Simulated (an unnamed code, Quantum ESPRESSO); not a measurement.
# 1T-SnBr2, 1 layer in an electric field, part 4 of 5

How does 1T-SnBr2, 1 layer respond to a gate-like field without added charge?

Quantum ESPRESSO 7.5; plane-wave DFT, PBE, GBRV ultrasoft pseudopotentials; geometry and cross-check by the unnamed code with PAW datasets.

So far. Step 6 (SCF with pw.x: field 0.1 V/Å): The dipole goes from 0.0000 to 0.0439 e Å, 0.4387 e Å per V/Å. Step 7 (Potential by pp.x): The slope in the vacuum is 0.100 eV/Å for an applied 0.10 V/Å, as it should be.

## Step 8: Self-consistent run: field 0.2 V/Å

f2.in

```
&control
  prefix = 'f2'
  outdir = './out'
  pseudo_dir = './pseudo'
  calculation = 'scf'
  tprnfor = .true.
  tefield = .true.
  dipfield = .true.
/
&system
  ibrav = 0
  nat = 3
  ntyp = 2
  ecutwfc = 40
  ecutrho = 200
  occupations = 'smearing'
  smearing = 'fd'
  degauss = 0.004
  edir = 3
  emaxpos = 0.97
  eopreg = 0.04
  eamp = 0.00388938
/
&electrons
  conv_thr = 1e-09
  mixing_beta = 0.4
  electron_maxstep = 120
  mixing_mode = 'plain'
  startingpot = 'file'
/
ATOMIC_SPECIES
  Br  79.9040  br_pbe_v1.4.uspp.F.UPF
  Sn  118.7100  sn_pbe_v1.4.uspp.F.UPF
CELL_PARAMETERS angstrom
  4.38887951574448 0.00000000000000 0.00000000000000
  -2.19443975787224 3.80088115478387 -0.00000000000000
  0.00000000000000 0.00000000000000 20.02671871200000
ATOMIC_POSITIONS crystal
  Br  0.666666666667 0.333333333333 0.416970150386
  Sn  -0.000000000000 -0.000000000000 0.500000120566
  Br  0.333333333333 0.666666666667 0.583029729048
K_POINTS automatic
  12 12 1 0 0 0
```

On the command line:

```console
> cp -r out/f0.save out/f2.save
> OMP_NUM_THREADS=1 mpirun -n 4 pw.x -nk 4 -in f2.in > f2.out
```

The program printed:

```text
[banner, memory and clock lines left out]
Program PWSCF v.7.5 starts
[...]
number of electrons       =        28.00
     number of Kohn-Sham states=           18
     kinetic-energy cutoff     =      40.0000  Ry
     charge density cutoff     =     200.0000  Ry
[...]
number of k points=    74  Fermi-Dirac smearing, width (Ry)=  0.0040
[...]
Dense  grid:   107877 G-vectors     FFT dimensions: (  40,  40, 180)
[...]
The initial density is read from file :
[...]
negative rho (up, down):  5.666E-05 0.000E+00
[...]
Starting wfcs are   17 randomized atomic wfcs +    1 random wfcs
[...]
negative rho (up, down):  5.621E-05 0.000E+00
[...]
estimated scf accuracy    <       0.02191468 Ry
[...]
negative rho (up, down):  5.617E-05 0.000E+00
[...]
estimated scf accuracy    <       0.06747682 Ry
[...]
negative rho (up, down):  5.604E-05 0.000E+00
[...]
estimated scf accuracy    <       0.00007803 Ry
[...]
negative rho (up, down):  5.625E-05 0.000E+00
[...]
estimated scf accuracy    <       0.00001022 Ry
[...]
negative rho (up, down):  5.632E-05 0.000E+00
[...]
estimated scf accuracy    <       0.00000094 Ry
[...]
negative rho (up, down):  5.640E-05 0.000E+00
[...]
estimated scf accuracy    <       0.00000011 Ry
[...]
negative rho (up, down):  5.645E-05 0.000E+00
[...]
estimated scf accuracy    <       0.00000002 Ry
[...]
negative rho (up, down):  5.646E-05 0.000E+00
[...]
estimated scf accuracy    <          1.1E-09 Ry
[...]
negative rho (up, down):  5.646E-05 0.000E+00
[...]
Computed dipole along edir(3) :
        Dipole                0.1659 Ry au,          0.4217 Debye
        Dipole field          0.0009 Ry au,
        E field amplitude [Ha a.u.]:  3.8894E-03
        Potential amp.        0.2154 Ry
        Total length         36.3312 bohr
[...]
the Fermi energy is    -2.2894 ev
!    total energy              =    -253.10484419 Ry
     estimated scf accuracy    <          6.0E-10 Ry
     smearing contrib. (-TS)   =      -0.00000000 Ry
     internal energy E=F+TS    =    -253.10484419 Ry
[...]
one-electron contribution =    -710.43895990 Ry
     hartree contribution      =     361.72741022 Ry
     xc contribution           =     -95.14973062 Ry
     ewald contribution        =     190.75757316 Ry
     electric field correction =      -0.00113706 Ry
     convergence has been achieved in   9 iterations
     negative rho (up, down):  5.646E-05 0.000E+00
[...]
Total force =     0.004180     Total SCF correction =     0.000056
[...]
```

Read from the output:

```
free energy                          : -3443.6668 eV
Fermi energy                         : -2.289 eV
dipole along the normal              : 0.08780 e·Å
valence top, on the run's zero       : -3.452 eV
conduction bottom, on the run's zero : -1.275 eV
```

The dipole goes from 0.0000 to 0.0878 e Å, 0.4390 e Å per V/Å.

## Step 9: Electrostatic potential

f2.pot.in

```
&inputpp
  prefix = 'f2'
  outdir = './out'
  filplot = 'f2.pot.dat'
  plot_num = 11
/
```

On the command line:

```console
> OMP_NUM_THREADS=1 mpirun -n 4 pp.x -in f2.pot.in > f2.pot.out
```

Read from the output:

```
slope of the potential above                                          : 0.2000 eV/Å
upper vacuum line continued to the top atoms, over the valence top    : 6.376 eV
slope of the potential below                                          : 0.2000 eV/Å
lower vacuum line continued to the bottom atoms, over the valence top : 6.663 eV
```

The slope in the vacuum is 0.200 eV/Å for an applied 0.20 V/Å, as it should be.

## Step 10: Bands along a path: field 0.2 V/Å

f2.bands.in

```
&control
  prefix = 'f2.bands'
  outdir = './out'
  pseudo_dir = './pseudo'
  calculation = 'bands'
  tefield = .true.
  dipfield = .true.
/
&system
  ibrav = 0
  nat = 3
  ntyp = 2
  ecutwfc = 40
  ecutrho = 200
  occupations = 'smearing'
  smearing = 'fd'
  degauss = 0.004
  edir = 3
  emaxpos = 0.97
  eopreg = 0.04
  eamp = 0.00388938
  nbnd = 20
/
&electrons
  conv_thr = 1e-07
  mixing_beta = 0.4
  electron_maxstep = 120
  mixing_mode = 'local-TF'
/
ATOMIC_SPECIES
  Br  79.9040  br_pbe_v1.4.uspp.F.UPF
  Sn  118.7100  sn_pbe_v1.4.uspp.F.UPF
CELL_PARAMETERS angstrom
  4.38887951574448 0.00000000000000 0.00000000000000
  -2.19443975787224 3.80088115478387 -0.00000000000000
  0.00000000000000 0.00000000000000 20.02671871200000
ATOMIC_POSITIONS crystal
  Br  0.666666666667 0.333333333333 0.416970150386
  Sn  -0.000000000000 -0.000000000000 0.500000120566
  Br  0.333333333333 0.666666666667 0.583029729048
K_POINTS crystal_b
4
  0.0000000000 0.0000000000 0.0000000000 14
  0.5000000000 0.0000000000 0.0000000000 14
  0.3333333333 0.3333333333 0.0000000000 14
  0.0000000000 0.0000000000 0.0000000000 1
```

On the command line:

```console
> cp -r out/f2.save out/f2.bands.save
> cp out/f2.xml out/f2.bands.xml
> OMP_NUM_THREADS=1 mpirun -n 4 pw.x -nk 4 -in f2.bands.in > f2.bands.out
```

The program printed:

```text
[banner, memory and clock lines left out]
Program PWSCF v.7.5 starts
[citation notice left out]

[...]
bravais-lattice index     =            0
     lattice parameter (alat)  =       8.2938  a.u.
     unit-cell volume          =    2254.4694 (a.u.)^3
     number of atoms/cell      =            3
     number of atomic types    =            2
     number of electrons       =        28.00
     number of Kohn-Sham states=           20
     kinetic-energy cutoff     =      40.0000  Ry
     charge density cutoff     =     200.0000  Ry
     Exchange-correlation=  SLA  PW   PBX  PBC
                           (   1   4   3   4   0   0   0)

[...]
PseudoPot. # 1 for Br read from file:
     ./pseudo/br_pbe_v1.4.uspp.F.UPF
     Pseudo is Ultrasoft + core correction, Zval =  7.0
     Generated by new atomic code, or converted to UPF format
     Using radial grid of  879 points,  6 beta functions with:
                l(1) =   0
                l(2) =   0
                l(3) =   1
                l(4) =   1
                l(5) =   2
                l(6) =   2
     Q(r) pseudized with  8 coefficients,  rinner =    1.100   1.100   1.100
                                                       1.100   1.100

     PseudoPot. # 2 for Sn read from file:
     ./pseudo/sn_pbe_v1.4.uspp.F.UPF
     Pseudo is Ultrasoft + core correction, Zval = 14.0
     Generated by new atomic code, or converted to UPF format
     Using radial grid of  891 points,  6 beta functions with:
                l(1) =   0
                l(2) =   0
                l(3) =   1
                l(4) =   1
                l(5) =   2
                l(6) =   2
     Q(r) pseudized with  8 coefficients,  rinner =    1.350   1.350   1.350
                                                       1.350   1.350

     atomic species   valence    mass     pseudopotential
     Br                7.00    79.90400     Br( 1.00)
     Sn               14.00   118.71000     Sn( 1.00)

     No symmetry found

[...]
number of k points=    43  Fermi-Dirac smearing, width (Ry)=  0.0040
[...]
Dense  grid:   107877 G-vectors     FFT dimensions: (  40,  40, 180)

     Smooth grid:    77037 G-vectors     FFT dimensions: (  36,  36, 160)

     The potential is recalculated from file :
     ./out/f2.bands.save/charge-density

     negative rho (up, down):  5.646E-05 0.000E+00

     Adding external electric field

     Computed dipole along edir(3) :
        Dipole                0.1659 Ry au,          0.4217 Debye
        Dipole field          0.0009 Ry au,

        E field amplitude [Ha a.u.]:  3.8894E-03
        Potential amp.        0.2154 Ry
        Total length         36.3312 bohr

     Starting wfcs are   17 randomized atomic wfcs +    3 random wfcs

     Band Structure Calculation
     Davidson diagonalization with overlap

     ethr =  3.57E-10,  avg # of iterations = 52.7

     End of band structure calculation

          k = 0.0000 0.0000 0.0000 (  9683 PWs)   bands (ev):

   -24.1171 -24.1086 -24.1086 -24.1064 -24.1064 -17.4604 -17.1394  -9.1728
    -5.0244  -5.0244  -4.9302  -4.8791  -4.8791  -3.9829  -1.2749   0.1908
     0.1908   1.9521   2.7954   3.0079

          k = 0.0357 0.0206 0.0000 (  9661 PWs)   bands (ev):

   -24.1170 -24.1088 -24.1087 -24.1064 -24.1062 -17.4573 -17.1377  -9.1760
    -5.0794  -5.0485  -4.9286  -4.8936  -4.8663  -3.9502  -1.2364   0.1710
     0.2027   1.9681   2.8146   3.0227

[...]
```

Band numbers count within the set of bands kept for display. The electronic bands at the labelled points (eV, zero at the highest filled level of the SCF mesh; v1 is the highest filled band, c1 the lowest empty one):

```csv
point,v4,v3,v2,v1,c1,c2,c3,c4
Γ,-1.48,-1.43,-1.43,-0.53,2.18,3.64,3.64,5.40
halfway,-2.00,-1.44,-1.37,-0.14,2.93,3.87,4.05,6.03
M,-2.19,-1.43,-1.43,-0.42,3.09,4.31,4.54,6.32
halfway,-2.34,-1.54,-1.42,-0.16,3.54,4.14,4.51,6.76
K,-2.62,-1.51,-1.47,0.00,4.00,4.01,4.49,7.62
halfway,-1.86,-1.58,-1.36,-0.07,3.37,3.57,4.21,6.25
Γ,-1.48,-1.43,-1.43,-0.53,2.18,3.64,3.64,5.40
```

Upper empty bands that drop with the field can be states of the vacuum, held by the sawtooth; they depend on the cell's width.

Along this path the valence top lies at K and the conduction bottom at Γ.

## Step 11: Ground state: field 0.4 V/Å

f3.in, as its differences from the input of step 8:

```diff
@@ -1,3 +1,3 @@
 &control
-  prefix = 'f2'
+  prefix = 'f3'
   outdir = './out'
@@ -21,3 +21,3 @@
   eopreg = 0.04
-  eamp = 0.00388938
+  eamp = 0.00777876
 /
```

On the command line:

```console
> cp -r out/f0.save out/f3.save
> OMP_NUM_THREADS=1 mpirun -n 4 pw.x -nk 4 -in f3.in > f3.out
```

The program printed:

```text
[banner, memory and clock lines left out]
Program PWSCF v.7.5 starts
[...]
number of electrons       =        28.00
     number of Kohn-Sham states=           18
     kinetic-energy cutoff     =      40.0000  Ry
     charge density cutoff     =     200.0000  Ry
[...]
number of k points=    74  Fermi-Dirac smearing, width (Ry)=  0.0040
[...]
Dense  grid:   107877 G-vectors     FFT dimensions: (  40,  40, 180)
[...]
The initial density is read from file :
[...]
negative rho (up, down):  5.666E-05 0.000E+00
[...]
Starting wfcs are   17 randomized atomic wfcs +    1 random wfcs
[...]
negative rho (up, down):  5.497E-05 0.000E+00
[...]
estimated scf accuracy    <       0.08943842 Ry
[...]
negative rho (up, down):  5.490E-05 0.000E+00
[...]
estimated scf accuracy    <       0.27883629 Ry
[...]
negative rho (up, down):  5.478E-05 0.000E+00
[...]
estimated scf accuracy    <       0.00085160 Ry
[...]
negative rho (up, down):  5.550E-05 0.000E+00
[...]
estimated scf accuracy    <       0.00011120 Ry
[...]
negative rho (up, down):  5.557E-05 0.000E+00
[...]
estimated scf accuracy    <       0.00002743 Ry
[...]
negative rho (up, down):  5.578E-05 0.000E+00
[...]
estimated scf accuracy    <       0.00000138 Ry
[...]
negative rho (up, down):  5.589E-05 0.000E+00
[...]
estimated scf accuracy    <       0.00000017 Ry
[...]
negative rho (up, down):  5.590E-05 0.000E+00
[...]
estimated scf accuracy    <       0.00000003 Ry
[...]
negative rho (up, down):  5.591E-05 0.000E+00
[...]
estimated scf accuracy    <          6.0E-09 Ry
[...]
negative rho (up, down):  5.591E-05 0.000E+00
[...]
Computed dipole along edir(3) :
        Dipole                0.3319 Ry au,          0.8436 Debye
        Dipole field          0.0019 Ry au,
        E field amplitude [Ha a.u.]:  7.7788E-03
        Potential amp.        0.4308 Ry
        Total length         36.3312 bohr
[...]
the Fermi energy is    -2.2478 ev
!    total energy              =    -253.10678052 Ry
     estimated scf accuracy    <          4.4E-10 Ry
     smearing contrib. (-TS)   =      -0.00000000 Ry
     internal energy E=F+TS    =    -253.10678052 Ry
[...]
one-electron contribution =    -710.42967179 Ry
     hartree contribution      =     361.71905344 Ry
     xc contribution           =     -95.14918562 Ry
     ewald contribution        =     190.75757316 Ry
     electric field correction =      -0.00454971 Ry
     convergence has been achieved in  10 iterations
     negative rho (up, down):  5.591E-05 0.000E+00
[...]
Total force =     0.008370     Total SCF correction =     0.000071
[...]
```

Numbers from this step:

| Quantity | Value |
| --- | --- |
| free energy | -3443.6932 eV |
| Fermi energy | -2.248 eV |
| dipole along the normal | 0.1756 e·Å |
| valence top, on the run's zero | -3.425 eV |
| conduction bottom, on the run's zero | -1.250 eV |
| gap by band count | 2.175 eV |

The dipole goes from 0.0000 to 0.1756 e Å, 0.4391 e Å per V/Å.

## Step 12: Electrostatic potential

f3.pot.in

```
&inputpp
  prefix = 'f3'
  outdir = './out'
  filplot = 'f3.pot.dat'
  plot_num = 11
/
```

On the command line:

```console
> OMP_NUM_THREADS=1 mpirun -n 4 pp.x -in f3.pot.in > f3.pot.out
```

Numbers from this step:

- slope of the potential above: 0.4000 eV/Å
- upper vacuum line continued to the top atoms, over the valence top: 6.238 eV
- slope of the potential below: 0.4000 eV/Å
- lower vacuum line continued to the bottom atoms, over the valence top: 6.813 eV

The slope in the vacuum is 0.400 eV/Å for an applied 0.40 V/Å, as it should be.

Each curve counts from the valence top of its own run.

The runs together. Potential energy against z:

```csv
z (Å),potential at 0 V/Å (eV),potential at 0.1 V/Å (eV),potential at 0.2 V/Å (eV),potential at 0.4 V/Å (eV)
0,6.52,6.14,5.76,5.00
1,6.52,5.85,5.19,3.87
2,6.52,5.95,5.39,4.27
3,6.52,6.05,5.59,4.67
4,6.52,6.15,5.79,5.07
5,6.52,6.25,5.99,5.47
6,6.50,6.33,6.17,5.85
7,6.03,5.96,5.88,5.74
8,3.89,3.86,3.84,3.79
9,-0.730,-0.740,-0.750,-0.770
10,-6.90,-6.90,-6.90,-6.90
11,-0.750,-0.740,-0.731,-0.712
12,4.31,4.33,4.36,4.41
13,5.99,6.06,6.14,6.28
14,6.49,6.66,6.82,7.15
15,6.52,6.78,7.04,7.57
16,6.52,6.88,7.24,7.97
17,6.52,6.98,7.44,8.37
18,6.52,7.08,7.64,8.77
19,6.52,7.18,7.84,9.17
```

## Step 13: Band structure: field 0.4 V/Å

f3.bands.in, as its differences from the input of step 10:

```diff
@@ -1,3 +1,3 @@
 &control
-  prefix = 'f2.bands'
+  prefix = 'f3.bands'
   outdir = './out'
@@ -20,3 +20,3 @@
   eopreg = 0.04
-  eamp = 0.00388938
+  eamp = 0.00777876
   nbnd = 20
```

On the command line:

```console
> cp -r out/f3.save out/f3.bands.save
> cp out/f3.xml out/f3.bands.xml
> OMP_NUM_THREADS=1 mpirun -n 4 pw.x -nk 4 -in f3.bands.in > f3.bands.out
```

The program printed:

```text
[banner, memory and clock lines left out]
Program PWSCF v.7.5 starts
[citation notice left out]

[...]
bravais-lattice index     =            0
     lattice parameter (alat)  =       8.2938  a.u.
     unit-cell volume          =    2254.4694 (a.u.)^3
     number of atoms/cell      =            3
     number of atomic types    =            2
     number of electrons       =        28.00
     number of Kohn-Sham states=           20
     kinetic-energy cutoff     =      40.0000  Ry
     charge density cutoff     =     200.0000  Ry
     Exchange-correlation=  SLA  PW   PBX  PBC
                           (   1   4   3   4   0   0   0)

[...]
PseudoPot. # 1 for Br read from file:
     ./pseudo/br_pbe_v1.4.uspp.F.UPF
     Pseudo is Ultrasoft + core correction, Zval =  7.0
     Generated by new atomic code, or converted to UPF format
     Using radial grid of  879 points,  6 beta functions with:
                l(1) =   0
                l(2) =   0
                l(3) =   1
                l(4) =   1
                l(5) =   2
                l(6) =   2
     Q(r) pseudized with  8 coefficients,  rinner =    1.100   1.100   1.100
                                                       1.100   1.100

     PseudoPot. # 2 for Sn read from file:
     ./pseudo/sn_pbe_v1.4.uspp.F.UPF
     Pseudo is Ultrasoft + core correction, Zval = 14.0
     Generated by new atomic code, or converted to UPF format
     Using radial grid of  891 points,  6 beta functions with:
                l(1) =   0
                l(2) =   0
                l(3) =   1
                l(4) =   1
                l(5) =   2
                l(6) =   2
     Q(r) pseudized with  8 coefficients,  rinner =    1.350   1.350   1.350
                                                       1.350   1.350

     atomic species   valence    mass     pseudopotential
     Br                7.00    79.90400     Br( 1.00)
     Sn               14.00   118.71000     Sn( 1.00)

     No symmetry found

[...]
number of k points=    43  Fermi-Dirac smearing, width (Ry)=  0.0040
[...]
Dense  grid:   107877 G-vectors     FFT dimensions: (  40,  40, 180)

     Smooth grid:    77037 G-vectors     FFT dimensions: (  36,  36, 160)

     The potential is recalculated from file :
     ./out/f3.bands.save/charge-density

     negative rho (up, down):  5.591E-05 0.000E+00

     Adding external electric field

     Computed dipole along edir(3) :
        Dipole                0.3319 Ry au,          0.8436 Debye
        Dipole field          0.0019 Ry au,

        E field amplitude [Ha a.u.]:  7.7788E-03
        Potential amp.        0.4308 Ry
        Total length         36.3312 bohr

     Starting wfcs are   17 randomized atomic wfcs +    3 random wfcs

     Band Structure Calculation
     Davidson diagonalization with overlap

     ethr =  3.57E-10,  avg # of iterations = 48.4

     End of band structure calculation

          k = 0.0000 0.0000 0.0000 (  9683 PWs)   bands (ev):

   -24.0905 -24.0821 -24.0821 -24.0799 -24.0799 -17.4467 -17.1027  -9.1472
    -5.0221  -5.0221  -4.9126  -4.8304  -4.8304  -3.9508  -1.2497   0.2168
     0.2168   1.1890   2.2434   3.3523

          k = 0.0357 0.0206 0.0000 (  9661 PWs)   bands (ev):

   -24.0905 -24.0823 -24.0821 -24.0799 -24.0797 -17.4436 -17.1009  -9.1503
    -5.0743  -5.0423  -4.9097  -4.8485  -4.8214  -3.9186  -1.2113   0.1964
     0.2287   1.2036   2.2610   3.3734

[...]
```

Band numbers count within the set of bands kept for display. Electronic bands along the path, in eV, zero at the highest filled level of the SCF mesh; v1 is the highest filled band, c1 the lowest empty one:

```csv
point,v4,v3,v2,v1,c1,c2,c3,c4
Γ,-1.49,-1.41,-1.41,-0.53,2.18,3.64,3.64,4.61
halfway,-2.00,-1.43,-1.36,-0.14,2.92,3.86,4.05,5.26
M,-2.20,-1.43,-1.43,-0.42,3.09,4.31,4.54,6.30
halfway,-2.34,-1.54,-1.41,-0.16,3.54,4.14,4.51,6.74
K,-2.62,-1.52,-1.45,0.00,4.00,4.01,4.49,7.49
halfway,-1.86,-1.58,-1.36,-0.07,3.37,3.56,4.21,5.48
Γ,-1.49,-1.41,-1.41,-0.53,2.18,3.64,3.64,4.61
```

Upper empty bands that drop with the field can be states of the vacuum, held by the sawtooth; they depend on the cell's width.

Along this path the valence top lies at K and the conduction bottom at Γ.

[end of part 4 of 5]

[Logs are printed without paths, hosts, clocks, repeated set-up lines and the standing remarks that a program may print on its own settings, such as how far it seeks lower states.]

[Hosts, paths, dates, database ids (printed as entryN), source tags and the programs' standing remarks are cut or masked in the printed files.]

[Maps of the electrostatic potential energy from the unnamed code leave out the sawtooth potential of an applied field or a dipole correction, so their vacuum need not be flat; planar profiles and work functions include it.]
